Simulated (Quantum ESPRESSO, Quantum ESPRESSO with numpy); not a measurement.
# ZnSe: Seebeck coefficient, 600 K against p-type doping, fitted and tested on a withheld row

System: ZnSe, 1 Se and 1 Zn in the cell, space group F-43m. Cell as run: a = 3.980, b = 3.980, c = 3.980 Å, angles 60.0, 60.0, 60.0°, 2 atoms. From the study “ZnSe: band edges, effective masses and transport”.

Method: DFT PBEsol, scalar-relativistic, plane waves, GBRV ultrasoft pseudopotentials (Quantum ESPRESSO 7.5). Settings shared by all rows: cutoff 45 Ry. The valence top is 3-fold degenerate, so holes have several branches whose masses depend on direction. Spin–orbit coupling, left out here, would split a branch off, which lowers the hole density of states and the p-type Seebeck coefficient. Semilocal functionals usually give gaps that are too small, and light masses that are too light along with them. Spin–orbit coupling is left out, which can shift and split bands of the heavier elements.

Mean of the diagonal.

The table, with one value held back:

```
p-type doping (cm⁻³)  Seebeck coefficient, 600 K (μV/K)
            1.000e17                              866.4
            1.000e18                                  ?
            3.000e18                              573.4
            1.000e19                              469.8
            3.000e19                              375.7
            1.000e20                              273.8
            3.000e20                              184.9
            1.000e21                              103.4
```

Q: Choose a law, fit it, and give the withheld Seebeck coefficient, 600 K (p-type doping = 1.000e18 cm⁻³).

**Law.** For a non-degenerate semiconductor the Seebeck coefficient moves by (k/e) ln 10 = 198 μV/K for each decade of carriers, a straight line in log10 n. Only rows with |S| over 200 μV/K (a picked bound, near the onset of degeneracy) and past any maximum of |S| are used. In symbols, S = c0 + c1 log10 n, with Seebeck coefficient, 600 K in μV/K.

**Fit.** Least squares on 5 rows: the means are 18.7908 for log10 n and 511.82 for the value; the sums about the means are Sxx = 5.28223 and Sxy = -1044.32. So c1 = Sxy/Sxx = -197.703 and c0 = 511.82 − c1 × 18.7908 = 4226.82.

```
p-type doping (cm⁻³)  log10 n  computed     fit  computed − fit
            1.000e17       17     866.4  865.87            0.53
            3.000e18   18.477     573.4  573.86           -0.46
            1.000e19       19     469.8  470.46           -0.66
            3.000e19   19.477     375.7  376.16           -0.46
            1.000e20       20     273.8  272.76            1.04
```

The slope is -198 μV/K a decade, 100 % of the non-degenerate 198.

**Prediction.** At p-type doping = 1.000e18 cm⁻³, log10 n = 18, so the law predicts 668.17 μV/K. The computed value is 668.0 μV/K, 0.17 below the prediction (under 0.1 % of it). The row lies between fitted rows, so this is an interpolation. The miss is smaller than the rms residual of the fit, 0.67.

Measured cost of this study's runs, whether or not they are used above (Quantum ESPRESSO's pw.x, PBEsol, ZnSe, 2 atoms, cutoff 45 Ry), all on 4 MPI ranks of AMD EPYC 9R45 (Zen 5), shared host:

| run | k-mesh | dense mesh | runs | wall time |
| --- | --- | --- | --- | --- |
| SCF | 6×6×6 | – | 1 | 2.5 s |
| cell relaxation | 8×8×8 | – | 1 | 11 s |
| SCF | 8×8×8 | – | 1 | 3.7 s |
| states at fixed density | 18×18×18 | 18×18×18 | 1 | 10 s |
| bands at fixed density | – | – | 2 | 3.5 to 5.6 s each |

Each time is that of one step. Some steps read the files of earlier runs, which need not all be listed here.

[Launcher and loader lines and one remark on files are left out of these logs.]

[Logs are printed without paths, hosts, clocks, repeated set-up lines and the standing remarks that a program may print on its own settings, such as how far it seeks lower states.]

[Hosts, paths, dates, database ids (printed as entryN), source tags and the programs' standing remarks are cut or masked in the printed files.]
